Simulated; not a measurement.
# Dielectric response of Na2S (110) films, part 4 of 5

How well do thin antifluorite Na2S (110) films screen a perpendicular field?

Plane-wave DFT, PBE, built-in PAW (set soft_1); PAW set soft_1 (the session's first sound run).

So far. Step 15 (Single point, 27 atoms, units 9, field -0.1 V/Å): The dipole is -0.263 e·Å, and the gap on the mesh 1.835 eV. Step 16 (Response with the atoms held, 27 atoms, units 9): The induced dipole is that of a conductor 15.74 Å thick.

**17. Relaxing in the field, 27 atoms, units 9, field 0.05 V/Å**

This step: plane-wave DFT, PBE, built-in PAW (set soft_1); PAW set soft_1.

The same pair of relaxations in the field for this thickness.

File input.yaml:

```yaml
crystal:
  lattice:
    - [4.62447835, 0.0, 0.0]
    - [0.0, 6.54, 0.0]
    - [0.0, 0.0, 36.4979133958]
  atoms:
    - { symbol: S, position: [0.5, 0.5, 0.24733318] }
    - { symbol: Na, position: [0.0, 0.7287472119, 0.2468730796] }
    - { symbol: Na, position: [0.0, 0.2712527881, 0.2468730796] }
    - { symbol: S, position: [0.0, 0.0, 0.3070828134] }
    - { symbol: Na, position: [0.5, 0.2513078027, 0.3089299874] }
    - { symbol: Na, position: [0.5, 0.7486921973, 0.3089299874] }
    - { symbol: S, position: [0.5, 0.5, 0.3729843396] }
    - { symbol: Na, position: [0.0, 0.7500125972, 0.3722223215] }
    - { symbol: Na, position: [0.0, 0.2499874028, 0.3722223215] }
    - { symbol: S, position: [0.0, 0.0, 0.4360036693] }
    - { symbol: Na, position: [0.5, 0.2505616679, 0.4362903001] }
    - { symbol: Na, position: [0.5, 0.7494383321, 0.4362903001] }
    - { symbol: S, position: [0.5, 0.5, 0.499999998] }
    - { symbol: Na, position: [0.0, 0.7503701708, 0.4999999972] }
    - { symbol: Na, position: [0.0, 0.2496298292, 0.4999999972] }
    - { symbol: S, position: [0.0, 0.0, 0.5639963285] }
    - { symbol: Na, position: [0.5, 0.2505616692, 0.5637096958] }
    - { symbol: Na, position: [0.5, 0.7494383308, 0.5637096958] }
    - { symbol: S, position: [0.5, 0.5, 0.6270156614] }
    - { symbol: Na, position: [0.0, 0.7500125991, 0.6277776773] }
    - { symbol: Na, position: [0.0, 0.2499874009, 0.6277776773] }
    - { symbol: S, position: [0.0, 0.0, 0.692917191] }
    - { symbol: Na, position: [0.5, 0.2513078042, 0.691070015] }
    - { symbol: Na, position: [0.5, 0.7486921958, 0.691070015] }
    - { symbol: S, position: [0.5, 0.5, 0.7526668246] }
    - { symbol: Na, position: [0.0, 0.7287472125, 0.7531269231] }
    - { symbol: Na, position: [0.0, 0.2712527875, 0.7531269231] }
kpoints:
  mp_grid: { grid: [6, 4, 1] }
hamiltonian:
  xc: pbe
  pseudopotentials: { kind: paw, paw: { folder: soft_1 } }
scf:
  occupations: { method: fixed }
  convergence: { dr2_threshold: 1.0e-10 }
efield:
  axis: 3
  dipole_correction: true
  ramp_position: 0.97
  ramp_width: 0.06
  amplitude: 0.05
relax:
  f_tol: 0.0006
  max_steps: 70
output:
  write_potential: true
  write_density: true
  volumetric_format: npy
```

Command:

```sh
> dft run input.yaml --threads 4 --pin off --max-ram 8192MiB --backend cpu --events-out ev --progress --plain --runs-dir out
```

Numbers of over 12 decimals in the logs are rounded to 6 here.

What it wrote:

```text
[...]
Crystal: 27 atoms, lattice volume = 1103.846 Å³
Basis set: ecut = 420 eV, 21603 PW (Γ), exchange–correlation on 64×90×500 points (8 copies of the dense FFT grid, shifted against one another)
Bands: 135, of which v1, the nominal top of the filled ones, is band 108 counted from 1 (107 counted from 0)
Symmetry: 4 space group operations
k-points: 12 of 24
[...]
- { symbol: S, position: [0, 0, 0.563910] }
[...]
- { symbol: S, position: [0.500000, 0.500000, 0.626922] }
[...]
- { symbol: S, position: [0, 0, 0.692860] }
    - { symbol: Na, position: [0.500000, 0.251274, 0.691108] }
    - { symbol: Na, position: [0.500000, 0.748726, 0.691108] }
    - { symbol: S, position: [0.500000, 0.500000, 0.752539] }
    - { symbol: Na, position: [0, 0.728744, 0.753253] }
    - { symbol: Na, position: [0, 0.271256, 0.753253] }
[key lines of the parts left out:]
SCF converged after 7 iterations
Free energy (F): -34901.831602 eV
Fermi energy:    -0.638984 eV
Dipole field:    D = 0.026317 V/Å  (p = 0.160537 e·Å, saw-weighted, corrected)
```

Run time: 2.7 min. Hardware: 4 threads of Arm Neoverse V1, shared host; peak memory 3.2 GiB; 11 min of CPU time.

Step by step:

```
step  energy less that of the first step (eV)  largest force component (eV/Å)
   1                                   0.0000                          0.0295
   2                                  -0.0007                          0.0053
   3                                  -0.0007                          0.0004
```

The run keeps the 4 symmetry operations that it works with, so distortions that break them were not tested.

The relaxed structure:

```xyz
27
Lattice="4.6245 0.0000 0.0000 0.0000 6.5400 0.0000 0.0000 0.0000 36.4979" Properties=species:S:1:pos:R:3
S     2.3122    3.2700    9.0202
Na    0.0000    4.7659    9.0137
Na    0.0000    1.7741    9.0137
S     0.0000    0.0000   11.2049
Na    2.3122    1.6438   11.2749
Na    2.3122    4.8962   11.2749
S     2.3122    3.2700   13.6087
Na    0.0000    4.9052   13.5868
Na    0.0000    1.6348   13.5868
S     0.0000    0.0000   15.9098
Na    2.3122    1.6387   15.9247
Na    2.3122    4.9013   15.9247
S     2.3122    3.2700   18.2453
Na    0.0000    4.9075   18.2507
Na    0.0000    1.6325   18.2507
S     0.0000    0.0000   20.5815
Na    2.3122    1.6387   20.5759
Na    2.3122    4.9013   20.5759
S     2.3122    3.2700   22.8813
Na    0.0000    4.9051   22.9152
Na    0.0000    1.6349   22.9152
S     0.0000    0.0000   25.2880
Na    2.3122    1.6433   25.2240
Na    2.3122    4.8967   25.2240
S     2.3122    3.2700   27.4661
Na    0.0000    4.7660   27.4922
Na    0.0000    1.7740   27.4922
```

The relaxation took 3 steps and lowered the energy by 7.3e-4 eV; the largest force on the free atoms ends at 3.9e-4 eV/Å.

The dipole is 0.161 e·Å, and the gap on the mesh 2.161 eV.

**18. Field on, atoms free, 27 atoms, units 9, field -0.05 V/Å**

The opposite sign, again from the field-free geometry; the difference of the two cancels what relaxes without a field.

Edit input.yaml of step 17 so:

```diff
@@ -46,3 +46,3 @@
   ramp_width: 0.06
-  amplitude: 0.05
+  amplitude: -0.05
 relax:
```

What it wrote:

```text
[...]
Crystal: 27 atoms, lattice volume = 1103.846 Å³
Basis set: ecut = 420 eV, 21603 PW (Γ), exchange–correlation on 64×90×500 points (8 copies of the dense FFT grid, shifted against one another)
Bands: 135, of which v1, the nominal top of the filled ones, is band 108 counted from 1 (107 counted from 0)
Symmetry: 4 space group operations
k-points: 12 of 24
[...]
- { symbol: S, position: [0, 0, 0.564090] }
[...]
- { symbol: S, position: [0.500000, 0.500000, 0.627138] }
[...]
- { symbol: S, position: [0, 0, 0.692999] }
    - { symbol: Na, position: [0.500000, 0.251353, 0.691080] }
    - { symbol: Na, position: [0.500000, 0.748647, 0.691080] }
    - { symbol: S, position: [0.500000, 0.500000, 0.752858] }
    - { symbol: Na, position: [0, 0.728733, 0.753036] }
    - { symbol: Na, position: [0, 0.271267, 0.753036] }
[key lines of the parts left out:]
SCF converged after 7 iterations
Free energy (F): -34901.831602 eV
Fermi energy:    -0.638984 eV
Dipole field:    D = -0.026317 V/Å  (p = -0.160538 e·Å, saw-weighted, corrected)
```

The job ended after 2.6 min (4 threads; peak memory 3.2 GiB).

The steps of the relaxation:

```csv
step,energy less that of the first step (eV),largest force component (eV/Å)
1,0.0000,0.0295
2,-0.0007,0.0053
3,-0.0007,0.0004
```

Forces are held to the 4 operations that the run works with; a distortion that breaks them can't arise in this run.

The relaxed structure:

```xyz
27
Lattice="4.6245 0.0000 0.0000 0.0000 6.5400 0.0000 0.0000 0.0000 36.4979" Properties=species:S:1:pos:R:3
S     2.3122    3.2700    9.0318
Na    0.0000    4.7660    9.0058
Na    0.0000    1.7740    9.0058
S     0.0000    0.0000   11.2100
Na    2.3122    1.6433   11.2739
Na    2.3122    4.8967   11.2739
S     2.3122    3.2700   13.6166
Na    0.0000    4.9051   13.5828
Na    0.0000    1.6349   13.5828
S     0.0000    0.0000   15.9164
Na    2.3122    1.6387   15.9220
Na    2.3122    4.9013   15.9220
S     2.3122    3.2700   18.2527
Na    0.0000    4.9075   18.2472
Na    0.0000    1.6325   18.2472
S     0.0000    0.0000   20.5881
Na    2.3122    1.6387   20.5732
Na    2.3122    4.9013   20.5732
S     2.3122    3.2700   22.8892
Na    0.0000    4.9052   22.9111
Na    0.0000    1.6348   22.9111
S     0.0000    0.0000   25.2930
Na    2.3122    1.6438   25.2230
Na    2.3122    4.8962   25.2230
S     2.3122    3.2700   27.4778
Na    0.0000    4.7659   27.4842
Na    0.0000    1.7741   27.4842
```

The relaxation took 3 steps and lowered the energy by 7.3e-4 eV; the largest force on the free atoms ends at 3.9e-4 eV/Å.

The dipole is -0.161 e·Å, and the gap on the mesh 2.161 eV.

**19. Response with the atoms relaxed, 27 atoms, units 9**

This step: plane-wave DFT, PBE, built-in PAW (set soft_1); response to a field along the normal, atoms relaxed; PAW set soft_1.

Numbers from this step:

- equivalent conductor thickness p/(ε₀AE): 19.21 Å
- inner field over outer field: 0.1359
- local ε in the middle: 7.359

Local field over the applied field, running mean. From the potentials at -0.05 and 0.05 V/Å; running mean over 2.312 Å, taken twice. Table of local field over applied field by z:

| z (Å) | local field over applied field |
| --- | --- |
| 5 | 0.982 |
| 6 | 0.894 |
| 7 | 0.678 |
| 8 | 0.328 |
| 9 | 0.0162 |
| 10 | 0.0606 |
| 11 | 0.186 |
| 12 | 0.174 |
| 13 | 0.138 |
| 14 | 0.119 |
| 15 | 0.134 |
| 16 | 0.158 |
| 17 | 0.144 |
| 18 | 0.131 |
| 19 | 0.140 |
| 20 | 0.146 |
| 21 | 0.148 |
| 22 | 0.127 |
| 23 | 0.103 |
| 24 | 0.167 |
| 25 | 0.221 |
| 26 | 0.108 |
| 27 | 0.0473 |
| 28 | 0.175 |
| 29 | 0.498 |
| 30 | 0.823 |
| 31 | 0.956 |
| 32 | 0.993 |

The induced dipole is that of a conductor 19.21 Å thick.

**20. Electronic ε from the series**

This step: plane-wave DFT, PBE, built-in PAW (set soft_1); permittivity from the thickness series, atoms held; PAW set soft_1.

Each added layer adds t(1 − 1/ε) to the dipole term, so the slope against thickness gives ε without a choice of where the film ends.

This step gave:

```
slope                : 0.7132
intercept of the fit : 2.559 Å
ε of the interior    : 3.487
```

Equivalent conductor thickness against distance between the outer atoms:

```
distance between the outer atoms (Å)  equivalent conductor thickness (Å)
                                6.84                                7.44
                               11.49                                10.8
                               18.48                                15.7
```

By hand, from the thinnest and the thickest film: slope = (15.737 − 7.437) / (18.477 − 6.839) = 0.713, so ε = 1/(1 − 0.713) = 3.49.

**21. Static ε from the series**

This step: plane-wave DFT, PBE, built-in PAW (set soft_1); permittivity from the thickness series, atoms relaxed; PAW set soft_1.

The same fit for the relaxed films. The nearer its slope lies to 1, the more ε hangs on small errors.

Numbers from this step:

```yaml
slope: 0.8650
intercept_of_the_fit: 3.226 Å
eps_of_the_interior: 7.408
```

The equivalent conductor thickness by distance between the outer atoms:

| distance between the outer atoms (Å) | equivalent conductor thickness (Å) |
| --- | --- |
| 6.84 | 9.14 |
| 18.48 | 19.2 |

By hand, from the thinnest and the thickest film: slope = (19.210 − 9.142) / (18.478 − 6.839) = 0.865, so ε = 1/(1 − 0.865) = 7.41. One nm of such a film has the capacitance of 3.9/7.41 = 0.53 nm of SiO₂ (its equivalent oxide thickness).

**22. The bulk crystal**

This step: plane-wave DFT, PBE, built-in PAW (set soft_1); PAW set soft_1.

System of this step: antifluorite Na2S. Symmetry: Fm-3m, No. 225, cubic system. The conventional cell has a = 6.540 Å, b = 6.540 Å, c = 6.540 Å, α = 90.00°, β = 90.00°, γ = 90.00°. Nearest to S lie 8 Na at 2.83 Å. Nearest to Na lie 4 S at 2.83 Å. Farther neighbours and most contacts between anions are not listed.

Band edges are better read in the bulk than in a thin slab, where confinement and surface states shift them. The bulk run gives them against its mean potential.

File input.yaml:

```yaml
crystal:
  lattice:
    - [0.0, 3.27, 3.27]
    - [3.27, 0.0, 3.27]
    - [3.27, 3.27, 0.0]
  atoms:
    - { symbol: S, position: [0.0, 0.0, 0.0] }
    - { symbol: Na, position: [0.25, 0.25, 0.25] }
    - { symbol: Na, position: [0.75, 0.75, 0.75] }
kpoints:
  mp_grid: { grid: [8, 8, 8] }
  band_path: { path: [VBM, CBM], npoints: 1 }
hamiltonian:
  xc: pbe
  pseudopotentials: { kind: paw, paw: { folder: soft_1 } }
scf:
  occupations: { method: fixed }
  convergence: { dr2_threshold: 1.0e-09 }
output:
  eigenvalues: true
checkpoint:
  write: bulk.run
  compress: false
  write_wavefunctions: false
```

What it wrote:

```text
[...]
Crystal: 3 atoms, lattice volume = 69.932 Å³
Basis set: ecut = 420 eV, 1363 PW (Γ)
Bands: 16, of which v1, the nominal top of the filled ones, is band 12 counted from 1 (11 counted from 0)
Symmetry: 48 space group operations
[...]
k-points: 29 of 512
[...]
SCF iter   1: F=—  HF=-3878.397353 eV  |F-HF|=—  |Δ(HF+E_count)|=         —  Δρ=3.96e-2  dr2=7.71e-1  ethr=3.10e-3  ⟨swp⟩=5.0  Hψ=2337  notcnv=0  defer=50
[...]
SCF iter   9: F=-3878.143043 eV  HF=-3878.143043 eV  |F-HF|=9.09e-13  |Δ(HF+E_count)|=  4.05e-11  Δρ=3.26e-8  dr2=5.08e-13  ethr=1.00e-12  ⟨swp⟩=1.0  Hψ=1267  notcnv=0
SCF 1 converged in 9 iterations: F = -3878.143043 eV  dr2 = 5.08e-13
[...]
SCF converged after 9 iterations
Free energy (F): -3878.143043 eV
[...]
Internal energy: -3878.143043 eV  (E = F + TS)
E sigma→0 (E₀):  -3878.143043 eV
Fermi energy:    1.969731 eV
[...]
--- Band table (eV; the first three rows and the last of 29) ---
  k-point 0: bands = [... 8 lower, -8.1689, 1.9697, 1.9697, 1.9697, 4.4589, 9.6942, 9.6942, 9.6942]
  k-point 1: bands = [... 8 lower, -8.1347, 1.5988, 1.9493, 1.9493, 4.9352, 9.4716, 9.7883, 9.7883]
  k-point 2: bands = [... 8 lower, -8.0504, 0.9703, 1.9016, 1.9016, 5.8118, 9.0127, 9.6153, 9.6153]
  k-point 28: bands = [... 8 lower, -7.8490, 0.9539, 0.9539, 1.3898, 6.7812, 9.1851, 9.1851, 9.2493]
```

Wall time 1.5 s (4 threads); peak memory 0.3 GiB; 4.8 s of CPU time.

Numbers from this step:

* gap on the k-mesh: 2.489 eV
* gap along the path: 2.489 eV
* smallest direct gap along the path: 2.489 eV
* gap, the smaller of path and mesh: 2.489 eV

The gap is 2.49 eV.

**23. Band edges against the vacuum, levels PBE**

This step: plane-wave DFT, PBE, built-in PAW (set soft_1); band edges against the vacuum, bulk levels by PBE; PAW set soft_1.

System of this step: Na2S (110), 9 units. The cell holds 27 atoms: 9 S and 18 Na. Cell: a = 4.624 Å, b = 6.540 Å, c = 36.498 Å, α = 90.0°, β = 90.0°, γ = 90.0°. It derives from Na2S (antifluorite Na2S). Vacuum lies along c.

The averaged potential in the middle of the thickest slab ties the bulk's levels to the vacuum level.

File align.yaml:

```yaml
surface:
  bulk: { run: bulk.run }
  slab: { run: rel9.run, axis: 3 }
  face: plus
  period: 2.31224
```

Command:

```sh
> dft align-bands align.yaml -- --threads 4 --pin off
```

What it wrote:

```text
plus face
ionisation energy 4.773 eV
electron affinity 2.283 eV
  bulk: levels by pbe on the potential of pbe; from 17.09 to 19.41 Å its average varies by 0.0772 eV and climbs by +0.0000; the bulk's density to 0.71 % (its layers are strained against the bulk's: take a thicker slab or side, or run the bulk at their strain); the bulk's run parts from the cell's at basis.xc_grid
  vacuum: slopes by 0.0000 eV/Å; line-up 5.4312 eV
  the slab's own level stands +0.201 eV from the bulk's
  of the slab's run: its band edges are its mesh's, and a band can turn off it. A run with kpoints.band_path: { path: [VBM, CBM], npoints: 1 } finds the zone's; the potential's macroscopic average varies by 0.0772 eV from 17.093 to 19.405 Å, more than 0.03 eV: the crystal is too thin there to have an interior, or the window reaches out of it, or the period is not the layers'
```

Wall time 0.06 s (4 threads).

This step gave:

```yaml
ionisation_energy: 4.773 eV
electron_affinity: 2.283 eV
slab_level_shift: 0.2009 eV
```

Check by hand: ionisation energy less affinity, 4.77 − (2.28) = 2.49 eV, is the bulk gap at this level.

The program warns that the averaged potential varies by 0.08 eV in the slab's middle, which these edges carry as an error.

**24. The bulk with HSE06**

This step: plane-wave DFT, HSE06, built-in PAW (set soft_1); PAW set soft_1.

System of this step: antifluorite Na2S. The structure is cubic, space group Fm-3m (No. 225). Conventional cell: a = 6.540 Å, b = 6.540 Å, c = 6.540 Å, α = 90.00°, β = 90.00°, γ = 90.00°. S has 8 Na at 2.83 Å nearest. Nearest to Na lie 4 S at 2.83 Å. Farther neighbours and most contacts between anions are not listed.

A hybrid functional removes part of the gap error, and is affordable in the small bulk cell.

input.yaml, the sections that differ from step 22:

```yaml
kpoints:
  mp_grid: { grid: [6, 6, 6] }
hamiltonian:
  xc: hse06
  pseudopotentials: { kind: paw, paw: { folder: soft_1 } }
scf:
  occupations: { method: fixed }
  convergence: { dr2_threshold: 1.0e-08 }
checkpoint:
  write: bulk-hse.run
  compress: false
  write_wavefunctions: false
# crystal, output: as in step 22
```

Command:

```sh
> dft run input.yaml --threads 4 --pin off --max-ram 8192MiB --backend cpu --events-out ev --progress --plain --runs-dir out
```

What it wrote:

```text
[...]
davidson cushion auto → on  (no smearing: the cushion is to keep the highest requested band from converging to the state above it; pin scf.eigensolver.cushion to override)
Crystal: 3 atoms, lattice volume = 69.932 Å³
Basis set: ecut = 420 eV, 1363 PW (Γ)
Bands: 16, of which v1, the nominal top of the filled ones, is band 12 counted from 1 (11 counted from 0)
Symmetry: 48 space group operations
[...]
k-points: 16 of 216
[...]
SCF iter   1: F=—  HF=-3878.359865 eV  |F-HF|=—  |Δ(HF+E_count)|=         —  Δρ=4.05e-2  dr2=7.83e-1  ethr=1.00e-1  ⟨swp⟩=7.3  Hψ=830  notcnv=0
[...]
SCF iter   4: F=-3878.140904 eV  HF=-3878.141011 eV  |F-HF|=1.07e-4  |Δ(HF+E_count)|=   4.75e-3  Δρ=4.22e-4  dr2=2.85e-4  ethr=3.57e-5  ⟨swp⟩=3.9  Hψ=699  notcnv=0  defer=1
SCF 1 stopped early in 4 iterations: F = -3878.140904 eV  dr2 = 2.85e-4
[...]
Exchange kernel: α = 0.2500, screened, ω = 0.2079 Å⁻¹, Wigner–Seitz truncation, v(0) = 1046.9058 eV·Å³, q-mesh 6×6×6, nearest image of the exchange supercell L = 27.75 Å, pair-density grid 18×18×18, without the augmentation charges, whose exchange is taken in its separable form by FFT convolution over the k-point mesh (sized by the pseudopotential files, 27×27×27 at the most), smooth part of the exact exchange by density-matrix convolution
Frozen-core exchange: fock
SCF iter   1: F=—  HF=-3879.142512 eV  |F-HF|=—  |Δ(HF+E_count)|=         —  Δρ=5.36e-3  dr2=1.30e-2  ethr=1.19e-5  ⟨swp⟩=5.8  Hψ=1158  notcnv=0
[...]
SCF iter   5: F=-3879.139958 eV  HF=-3879.139958 eV  |F-HF|=2.77e-7  |Δ(HF+E_count)|=   1.86e-5  Δρ=2.35e-5  dr2=7.14e-7  ethr=1.54e-8  ⟨swp⟩=3.7  Hψ=815  notcnv=0
SCF 2 stopped early in 5 iterations: F = -3879.139958 eV  dr2 = 7.14e-7
hybrid outer 1: dexx = +3.509e-3 eV, tail = 2.39e-5 eV
[...]
Frozen-core exchange: fock
SCF iter   1: F=—  HF=-3879.139810 eV  |F-HF|=—  |Δ(HF+E_count)|=         —  Δρ=7.37e-5  dr2=1.64e-6  ethr=4.98e-7  ⟨swp⟩=2.1  Hψ=577  notcnv=0
[...]
SCF iter   4: F=-3879.139809 eV  HF=-3879.139809 eV  |F-HF|=3.88e-10  |Δ(HF+E_count)|=   7.92e-9  Δρ=1.03e-6  dr2=2.64e-10  ethr=6.14e-11  ⟨swp⟩=3.0  Hψ=772  notcnv=0
SCF 3 converged in 4 iterations: F = -3879.139809 eV  dr2 = 2.64e-10
hybrid outer 2: dexx = +1.905e-7 eV, tail = 3.70e-9 eV, Δε = 2.52e-3 eV (about 5.68e-5 eV left of the loop's levels)
hybrid SCF converged: 2 outer / 9 inner (+4 warm-up), last move |dexx| = 1.91e-7 eV, tail = 3.70e-9 eV
[...]
Free energy (F): -3879.139809 eV
Frozen-core exchange: fock
[...]
Internal energy: -3879.139809 eV  (E = F + TS)
E sigma→0 (E₀):  -3879.139809 eV
Fermi energy:    1.249414 eV
[...]
--- Band table (eV; the first three rows and the last of 16) ---
  k-point 0: bands = [... 8 lower, -9.9372, 1.2494, 1.2494, 1.2494, 4.7272, 10.1584, 10.1584, 10.1584]
  k-point 1: bands = [... 8 lower, -9.8722, 0.6626, 1.2109, 1.2109, 5.4934, 9.7902, 10.2547, 10.2547]
  k-point 2: bands = [... 8 lower, -9.7375, -0.1678, 1.1372, 1.1372, 6.6587, 9.1413, 9.7666, 9.7666]
  k-point 15: bands = [... 8 lower, -9.5821, -0.0873, 0.4381, 0.6567, 6.7007, 9.0438, 10.2586, 10.3631]
```

Wall time 7.1 s (4 threads); peak memory 1.4 GiB.

Numbers from this step:

```yaml
gap_on_the_k_mesh: 3.478 eV
```

The gap is 3.48 eV.

[end of part 4 of 5]

[Logs are printed without paths, hosts, clocks, repeated set-up lines and the standing remarks that a program may print on its own settings, such as how far it seeks lower states.]

[Hosts, paths, dates, database ids (printed as entryN), source tags and the programs' standing remarks are cut or masked in the printed files.]

[Maps of the electrostatic potential energy from the program leave out the sawtooth potential of an applied field or a dipole correction, so their vacuum need not be flat; planar profiles and work functions include it.]
